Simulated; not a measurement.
**Pt(100) / 2 × (2 Rh(100), 2 Pt(100)) / Pt(100): do interface resistances add?**

Aim: resistance against the number of bilayers, first Pt(100) / 2 × (2 Rh(100), 2 Pt(100)) / Pt(100).

Program: an electronic-structure code. Level of theory: plane-wave DFT, PBE, PAW files; ballistic transport by layer matching (Landauer), zero bias; PAW set soft_1, in the first sound run; inputs show where later runs differ. Results are calculated unless marked as measured.

This is a report of a sequence of runs, with most program output left out.

### 1. The starting structure

The cell holds 14 atoms: 10 Pt and 4 Rh. Cell: a = 2.773 Å, b = 2.773 Å, c = 26.762 Å, α = 90.0°, β = 90.0°, γ = 90.0°. It derives from Pt and Rh. Regions: lead, 8 atoms (8 Pt); films, 6 atoms (4 Rh and 2 Pt). The structure is stacked along c, and the current runs across the ab planes.

### 2. With 2 films

The film is laid into the lead at the lead's in-plane lattice, and the cell closes on the lead's own image. The mesh across the current, 26×26, is finer than the density's, because channels open and close sharply across the zone. Energies from -1 to 1 eV in steps of 0.036 eV cover the slope of the Fermi function at 300 K, so the program can form a conductance.

Input file input.yaml:

```yaml
crystal:
  lattice:
    - [2.7731313745, 0.0, 0.0]
    - [0.0, 2.7731313745, 0.0]
    - [0.0, 0.0, 26.7617384779]
  atoms:
    - { symbol: Pt, position: [0.0, 0.0, 0.0366362597] }
    - { symbol: Pt, position: [0.5, 0.5, 0.109908779] }
    - { symbol: Pt, position: [0.0, 0.0, 0.1831812983] }
    - { symbol: Pt, position: [0.5, 0.5, 0.2564538177] }
    - { symbol: Rh, position: [0.0, 0.0, 0.3264994282] }
    - { symbol: Rh, position: [0.5, 0.5, 0.3933181298] }
    - { symbol: Pt, position: [0.0, 0.0, 0.4633637403] }
    - { symbol: Pt, position: [0.5, 0.5, 0.5366362597] }
    - { symbol: Rh, position: [0.0, 0.0, 0.6066818702] }
    - { symbol: Rh, position: [0.5, 0.5, 0.6735005718] }
    - { symbol: Pt, position: [0.0, 0.0, 0.7435461823] }
    - { symbol: Pt, position: [0.5, 0.5, 0.8168187017] }
    - { symbol: Pt, position: [0.0, 0.0, 0.890091221] }
    - { symbol: Pt, position: [0.5, 0.5, 0.9633637403] }
kpoints:
  mp_grid: { grid: [13, 13, 1] }
hamiltonian:
  xc: pbe
  pseudopotentials: { kind: paw, paw: { folder: soft_1 } }
scf:
  occupations: { method: fermi_dirac, width: 0.1 }
output:
  transmission: { leads: [[0, 1]], kmesh: [26, 26], e_range: [-1.0, 1.0], de: 0.036 }
  write_potential: true
  write_density: true
  volumetric_format: npy
  elf: true
```

Launch:

```sh
> dft run input.yaml --threads 4 --pin off --max-ram 8192MiB --backend cpu --events-out ev --progress --plain --runs-dir out
```

Elapsed: 2.5 min, on 4 threads of Arm Neoverse V2, shared host; peak memory 1.2 GiB; 9.1 min of CPU time.

This step gave:

```yaml
free_energy: -150859.0749 eV
energy_at_zero_smearing: -150858.7130 eV
fermi_energy: 23.16 eV
cell_area: 7.690 Å²
step_of_the_lead_s_potential: 11.5 meV
ballistic_conductance_of_the_lead: 2.16e15 S/m²
estimated_errors_of_the_lead_s_conductance: 0, 5.1, 2.4 % (band edges, k-mesh, distance from neutral)
lead_conductance_per_cell: 2.148 G₀
conductance_of_the_junction: 1.18e15 S/m²
junction_conductance_per_cell: 1.169 G₀
estimated_errors_of_the_junction_s_conductance: 0.5, 0.1, 5.1, 12.9, 1.7 % (energy step, band edges, k-mesh, leads' steps, distance from neutral)
area_resistance_that_the_stack_adds_contact_term_taken_off_spin_by_spin: 0.3869 fΩ m²
```

Per spin. Table of transmission, zone mean by energy, zero at the Fermi level:

```tsv
energy (eV)	transmission, zone mean
-1.000	1.19
-0.964	1.19
-0.892	1.23
-0.856	1.24
-0.784	1.31
-0.748	1.28
-0.676	1.29
-0.640	1.28
-0.568	1.34
-0.532	1.38
-0.460	1.38
-0.424	1.40
-0.352	1.35
-0.316	1.38
-0.244	1.44
-0.208	1.41
-0.136	1.33
-0.100	1.32
-0.028	1.21
0.008	1.16
0.080	1.05
0.116	0.999
0.188	0.826
0.224	0.798
0.296	0.735
0.332	0.741
0.404	0.746
0.440	0.752
0.512	0.710
0.548	0.725
0.620	0.741
0.656	0.744
0.728	0.749
0.764	0.752
0.836	0.762
0.872	0.772
0.944	0.775
0.980	0.769
```

Per spin. The open channels, zone mean, lead by energy, zero at the Fermi level:

energy (eV), open channels, zone mean, lead and a bar from the least value:
```
   -1.000       1.95 #####################
   -0.928       1.96 #####################
   -0.856       2.02 ######################
   -0.784       1.99 ######################
   -0.712       1.93 #####################
   -0.676       1.96 #####################
   -0.604       2.02 ######################
   -0.532       2.10 ########################
   -0.460       2.15 #########################
   -0.388       2.25 ###########################
   -0.316       2.36 #############################
   -0.244       2.41 ##############################
   -0.172       2.39 #############################
   -0.100       2.43 ##############################
   -0.028       2.28 ###########################
    0.008       2.14 ########################
    0.080       1.72 #################
    0.152       1.47 ############
    0.224       1.27 ########
    0.296       1.13 #####
    0.368       1.14 ######
    0.440       1.03 ###
    0.512       0.85 
    0.584       0.87 
    0.656       0.89 #
    0.692       0.88 
    0.764       0.86 
    0.836       0.86 
    0.908       0.86 
    0.980       0.86
```

Transmission over k1 and k2. At 0.0080 eV from the Fermi level.

Values, 12 rows by 16 columns, each cell a mean:
```
0.60 0.39 0.82 1.66 1.52 0.98 0.25 0.50 1.35 0.27 0.47 1.24 1.68 1.37 0.61 0.29
0.29 1.13 1.26 1.58 1.50 0.91 0.58 1.02 1.13 0.89 0.61 1.15 1.58 1.47 1.25 0.84
1.34 1.68 1.62 1.39 1.36 1.30 1.06 1.08 1.21 0.99 1.19 1.32 1.38 1.38 1.76 1.67
1.92 0.81 1.03 1.26 1.35 1.43 1.61 1.75 1.64 1.77 1.50 1.40 1.33 1.19 0.83 1.29
0.76 0.23 0.72 0.64 1.49 1.65 1.56 1.41 1.41 1.42 1.64 1.65 1.25 0.46 0.66 0.22
0.38 1.32 1.11 1.10 1.34 1.75 1.50 1.21 1.55 1.20 1.69 1.63 1.21 1.08 1.23 1.04
0.28 0.58 0.99 0.84 1.41 1.81 1.54 1.08 1.26 1.10 1.77 1.73 1.15 0.85 0.94 0.29
1.45 0.40 0.66 0.93 1.45 1.49 1.59 1.78 1.67 1.77 1.50 1.48 1.36 0.68 0.55 0.69
1.75 1.27 1.39 1.33 1.35 1.38 1.54 1.49 1.42 1.53 1.48 1.36 1.35 1.30 1.37 1.55
0.89 1.58 1.54 1.40 1.34 1.18 0.56 0.95 1.14 0.75 0.77 1.26 1.38 1.40 1.64 1.45
0.06 0.77 1.18 1.75 1.48 0.53 0.49 0.98 1.40 0.74 0.41 0.88 1.69 1.55 1.06 0.45
1.45 0.31 0.26 1.22 1.63 1.81 0.69 0.24 0.62 0.31 1.15 1.86 1.50 0.84 0.14 0.66
```
Columns: k1 (b1) from -0.5 to 0.462; rows upwards: k2 (b2) from -0.5 to 0.462.

Open channels over k1 and k2. At 0.0080 eV from the Fermi level.

Values, 12 rows by 16 columns, each cell a mean:
```
0.92 1.16 2.28 3.07 3.11 2.50 1.22 1.08 2.88 1.08 1.57 2.88 3.23 2.92 1.66 1.01
1.66 2.58 2.00 2.00 2.24 1.79 1.41 2.14 3.09 1.67 1.47 2.08 2.12 2.00 2.23 2.29
3.88 2.90 2.11 2.00 2.00 2.00 1.63 2.32 3.00 1.71 1.86 2.00 2.00 2.00 2.32 3.34
4.00 2.12 1.94 1.98 2.00 2.00 2.00 2.14 2.23 2.05 2.00 2.00 2.00 1.86 1.95 2.99
3.35 0.84 1.46 1.28 1.88 2.00 2.00 2.00 2.00 2.00 2.00 2.00 1.70 1.08 1.38 1.42
2.09 2.62 2.88 2.85 2.83 2.00 2.00 2.28 2.75 2.11 2.00 2.28 2.87 2.85 2.88 2.30
2.31 1.12 1.96 1.95 2.28 2.00 2.00 2.00 2.28 2.00 2.00 2.14 2.14 1.92 1.74 1.02
3.70 1.24 1.54 1.70 2.00 2.00 2.00 2.00 2.00 2.00 2.00 2.00 1.97 1.40 1.48 2.11
4.00 2.67 2.21 2.00 2.00 2.00 1.95 2.34 2.69 2.02 2.00 2.00 2.00 2.00 2.34 3.32
3.33 2.90 2.00 2.00 2.00 1.86 1.25 2.23 3.00 1.50 1.48 1.98 2.00 2.00 2.23 3.14
0.51 1.93 2.38 2.38 2.40 1.57 1.08 1.74 3.20 1.33 1.08 2.07 2.41 2.38 2.35 1.38
1.70 0.70 1.47 3.53 3.87 3.78 2.91 1.73 2.31 2.38 3.27 3.83 3.86 3.04 0.66 1.11
```
Columns: k1 (b1) from -0.5 to 0.462; rows upwards: k2 (b2) from -0.5 to 0.462.

ELF in the ca plane at fractional y = 0.000, with atoms of Pt and Rh within 0.2 Å of it. It is the smooth field of the valence electrons, not physical close to the nuclei.

Values, 5 rows by 16 columns, each cell a mean:
```
0.47 0.51 0.21 0.20 0.49 0.49 0.20 0.20 0.59 0.46 0.20 0.34 0.55 0.34 0.18 0.36
0.29 0.31 0.24 0.24 0.30 0.31 0.25 0.25 0.29 0.26 0.24 0.27 0.35 0.25 0.25 0.24
0.25 0.26 0.26 0.26 0.26 0.26 0.26 0.27 0.24 0.26 0.26 0.26 0.28 0.25 0.28 0.25
0.35 0.39 0.23 0.23 0.37 0.37 0.23 0.23 0.39 0.31 0.23 0.28 0.44 0.27 0.23 0.26
0.51 0.55 0.21 0.19 0.53 0.53 0.20 0.20 0.66 0.52 0.19 0.36 0.58 0.37 0.16 0.41
```
Columns run along c (16.0 Å, from fractional 0.00 to 0.60 of the cell), rows up along a (2.8 Å). Atoms in or near the plane, at fractional coordinates: Pt at (0.04, 0.00), Pt at (0.18, 0.00), Rh at (0.33, 0.00), Pt at (0.46, 0.00).

Electrostatic potential energy in the ca plane at fractional y = 0.000, with atoms of Pt and Rh within 0.2 Å of it. With pseudopotentials it is smooth inside the atoms' cores, unlike the true potential.

Ten even steps from '0' (-50 eV) to '9' (26 eV), each cell a mean:
```
72002799999610038999984001599998400158999972
85225899999842369999996334799999732479999985
98778999999987789999999878999999977899999998
99999999999999999999999999999999999999999999
99889999999998899999999989999999988999999999
96447999999864579999998546899999854589999997
73113799999620148999985102699998510259999983
61001699999510027999983000599998300048999972
```
Columns run along c (16.0 Å, from fractional 0.00 to 0.60 of the cell; values clipped at the 3rd and 97th percentile), rows up along a (2.8 Å). Atoms in or near the plane, at fractional coordinates: Pt at (0.04, 0.00), Pt at (0.18, 0.00), Rh at (0.33, 0.00), Pt at (0.46, 0.00).

Valence density in the ca plane at fractional y = 0.000, with atoms of Pt and Rh within 0.2 Å of it. It is the smooth field of the valence electrons, not physical close to the nuclei.

Values in units of 1e0 e/Å³, 5 rows by 16 columns, each cell a mean:
```
4.0 5.3 0.3 0.3 4.5 4.7 0.3 0.3 6.0 3.4 0.2 1.1 7.2 1.3 0.2 1.8
0.8 1.0 0.3 0.3 0.9 0.9 0.3 0.3 0.9 0.6 0.3 0.4 1.3 0.4 0.3 0.4
0.4 0.4 0.3 0.3 0.4 0.4 0.3 0.3 0.4 0.3 0.3 0.3 0.4 0.3 0.3 0.3
1.6 2.1 0.3 0.3 1.8 1.9 0.3 0.3 2.1 1.2 0.2 0.5 2.8 0.6 0.3 0.7
5.1 6.7 0.3 0.3 5.8 6.0 0.3 0.3 8.1 4.6 0.2 1.5 9.1 1.7 0.2 2.5
```
Columns run along c (16.0 Å, from fractional 0.00 to 0.60 of the cell), rows up along a (2.8 Å). Atoms in or near the plane, at fractional coordinates: Pt at (0.04, 0.00), Pt at (0.18, 0.00), Rh at (0.33, 0.00), Pt at (0.46, 0.00).

The lead's potential steps by 12 meV from period to period, small in itself. The program estimates the junction's conductance to 5.1 % from the k-mesh, 1.7 % from the leads' distance from neutral and 13 % from their steps.

By hand: 1/G − 1/G_lead = 1/1.178 − 1/2.164 = 0.387 fΩ m² with G in 10¹⁵ S/m².

### 3. With 3 films, bilayers 3

The stack now holds 3 films; the k-mesh follows the cell, and the energies span -0.27 to 0.27 eV.

System of this step: Pt(100) / 3 × (2 Rh(100), 2 Pt(100)) / Pt(100). The cell holds 18 atoms: 12 Pt and 6 Rh. Cell: a = 2.773 Å, b = 2.773 Å, c = 34.260 Å, α = 90.0°, β = 90.0°, γ = 90.0°. It derives from Pt and Rh. Regions: lead, 8 atoms (8 Pt); films, 10 atoms (6 Rh and 4 Pt). The structure is stacked along c, and the current runs across the ab planes.

Input file input.yaml:

```yaml
crystal:
  lattice:
    - [2.7731313745, 0.0, 0.0]
    - [0.0, 2.7731313745, 0.0]
    - [0.0, 0.0, 34.2599077169]
  atoms:
    - { symbol: Pt, position: [0.0, 0.0, 0.0286179989] }
    - { symbol: Pt, position: [0.5, 0.5, 0.0858539966] }
    - { symbol: Pt, position: [0.0, 0.0, 0.1430899943] }
    - { symbol: Pt, position: [0.5, 0.5, 0.200325992] }
    - { symbol: Rh, position: [0.0, 0.0, 0.2550413265] }
    - { symbol: Rh, position: [0.5, 0.5, 0.3072359977] }
    - { symbol: Pt, position: [0.0, 0.0, 0.3619513322] }
    - { symbol: Pt, position: [0.5, 0.5, 0.4191873299] }
    - { symbol: Rh, position: [0.0, 0.0, 0.4739026644] }
    - { symbol: Rh, position: [0.5, 0.5, 0.5260973356] }
    - { symbol: Pt, position: [0.0, 0.0, 0.5808126701] }
    - { symbol: Pt, position: [0.5, 0.5, 0.6380486678] }
    - { symbol: Rh, position: [0.0, 0.0, 0.6927640023] }
    - { symbol: Rh, position: [0.5, 0.5, 0.7449586735] }
    - { symbol: Pt, position: [0.0, 0.0, 0.799674008] }
    - { symbol: Pt, position: [0.5, 0.5, 0.8569100057] }
    - { symbol: Pt, position: [0.0, 0.0, 0.9141460034] }
    - { symbol: Pt, position: [0.5, 0.5, 0.9713820011] }
kpoints:
  mp_grid: { grid: [13, 13, 1] }
hamiltonian:
  xc: pbe
  pseudopotentials: { kind: paw, paw: { folder: soft_1 } }
scf:
  occupations: { method: fermi_dirac, width: 0.1 }
output:
  transmission:
    leads: [[0, 1]]
    kmesh: [26, 26]
    e_range: [-0.27, 0.27]
    de: 0.036
  write_potential: true
  write_density: true
  volumetric_format: npy
```

Elapsed: 1.8 min, on 4 threads; peak memory 1.7 GiB.

Numbers from this step:

* free energy: -188714.4190 eV
* energy at zero smearing: -188713.9453 eV
* Fermi energy: 23.12 eV
* step of the lead's potential: 12 meV
* ballistic conductance of the lead: 2.18e15 S/m²
* estimated errors of the lead's conductance: 0, 5.1, 1.9 % (band edges, k-mesh, distance from neutral)
* lead conductance per cell: 2.160 G₀
* conductance of the junction: 1.09e15 S/m²
* junction conductance per cell: 1.079 G₀
* estimated errors of the junction's conductance: 0.3, 0.1, 5.2, 100.4, 1.1 % (energy step, band edges, k-mesh, leads' steps, distance from neutral)
* area resistance that the stack adds (contact term taken off, spin by spin): 0.4603 fΩ m²

Per spin. Table of transmission, zone mean by energy, zero at the Fermi level:

```tsv
energy (eV)	transmission, zone mean
-0.270	1.26
-0.234	1.28
-0.198	1.27
-0.162	1.22
-0.126	1.17
-0.090	1.15
-0.054	1.13
-0.018	1.09
0.018	1.09
0.054	1.00
0.090	0.916
0.126	0.874
0.162	0.857
0.198	0.771
0.234	0.771
0.270	0.781
```

The conductance of the junction is 1.1e15 S/m², 7.7 % under the 1.2e15 S/m² of the last finished run, no more than the error estimates, leads' steps apart, of 5.1 and 5.2 % together. The estimate from the leads' steps, 100 %, is larger still.

### 4. With 4 films, bilayers 4

The stack now holds 4 films; the k-mesh follows the cell, and the energies span -0.27 to 0.27 eV.

System of this step: Pt(100) / 4 × (2 Rh(100), 2 Pt(100)) / Pt(100). The cell holds 22 atoms: 14 Pt and 8 Rh. Its edges and angles: a = 2.773 Å, b = 2.773 Å, c = 41.758 Å, α = 90.0°, β = 90.0°, γ = 90.0°. It derives from Pt and Rh. Regions: lead, 8 atoms (8 Pt); films, 14 atoms (8 Rh and 6 Pt). The structure is stacked along c, and the current runs across the ab planes.

input.yaml, the sections that differ from step 3:

```yaml
crystal:
  lattice:
    - [2.7731313745, 0.0, 0.0]
    - [0.0, 2.7731313745, 0.0]
    - [0.0, 0.0, 41.7580769559]
  atoms:
    - { symbol: Pt, position: [0.0, 0.0, 0.02347929] }
    - { symbol: Pt, position: [0.5, 0.5, 0.0704378701] }
    - { symbol: Pt, position: [0.0, 0.0, 0.1173964502] }
    - { symbol: Pt, position: [0.5, 0.5, 0.1643550302] }
    - { symbol: Rh, position: [0.0, 0.0, 0.2092455627] }
    - { symbol: Rh, position: [0.5, 0.5, 0.2520680476] }
    - { symbol: Pt, position: [0.0, 0.0, 0.2969585801] }
    - { symbol: Pt, position: [0.5, 0.5, 0.3439171601] }
    - { symbol: Rh, position: [0.0, 0.0, 0.3888076926] }
    - { symbol: Rh, position: [0.5, 0.5, 0.4316301775] }
    - { symbol: Pt, position: [0.0, 0.0, 0.47652071] }
    - { symbol: Pt, position: [0.5, 0.5, 0.52347929] }
    - { symbol: Rh, position: [0.0, 0.0, 0.5683698225] }
    - { symbol: Rh, position: [0.5, 0.5, 0.6111923074] }
    - { symbol: Pt, position: [0.0, 0.0, 0.6560828399] }
    - { symbol: Pt, position: [0.5, 0.5, 0.7030414199] }
    - { symbol: Rh, position: [0.0, 0.0, 0.7479319524] }
    - { symbol: Rh, position: [0.5, 0.5, 0.7907544373] }
    - { symbol: Pt, position: [0.0, 0.0, 0.8356449698] }
    - { symbol: Pt, position: [0.5, 0.5, 0.8826035498] }
    - { symbol: Pt, position: [0.0, 0.0, 0.9295621299] }
    - { symbol: Pt, position: [0.5, 0.5, 0.97652071] }
# kpoints, hamiltonian, scf, output: as in step 3
```

Run time: 2.6 min. Hardware: 4 threads; peak memory 2.4 GiB; 9.1 min of CPU time.

Numbers from this step:

| Item | Value |
| --- | --- |
| free energy | -226569.7957 eV |
| energy at zero smearing | -226569.2286 eV |
| Fermi energy | 23.09 eV |
| step of the lead's potential | 11.7 meV |
| ballistic conductance of the lead | 2.17e15 S/m² |
| estimated errors of the lead's conductance | 0, 5.1, 2.1 % (band edges, k-mesh, distance from neutral) |
| lead conductance per cell | 2.155 G₀ |
| conductance of the junction | 1.00e15 S/m² |
| junction conductance per cell | 0.9931 G₀ |
| estimated errors of the junction's conductance | 1.1, 0.2, 6.2, 74828, 0.8 % (energy step, band edges, k-mesh, leads' steps, distance from neutral) |
| area resistance that the stack adds (contact term taken off, spin by spin) | 0.5389 fΩ m² |

Per spin. The transmission, zone mean by energy, zero at the Fermi level:

```tsv
energy (eV)	transmission, zone mean
-0.270	1.18
-0.234	1.20
-0.198	1.16
-0.162	1.14
-0.126	1.04
-0.090	1.07
-0.054	1.03
-0.018	0.986
0.018	1.00
0.054	0.952
0.090	0.885
0.126	0.857
0.162	0.837
0.198	0.783
0.234	0.796
0.270	0.789
```

The conductance of the junction is 1.0e15 S/m², 8.0 % under the 1.1e15 S/m² of the last finished run, no more than the error estimates, leads' steps apart, of 5.2 and 6.2 % together. The estimate from the leads' steps, 74828 %, is larger still.

(Part 1 of 2 ends here.)

[Logs are printed without paths, hosts, clocks, repeated set-up lines and the standing remarks that a program may print on its own settings, such as how far it seeks lower states.]

[Hosts, paths, dates, database ids (printed as entryN), source tags and the programs' standing remarks are cut or masked in the printed files.]
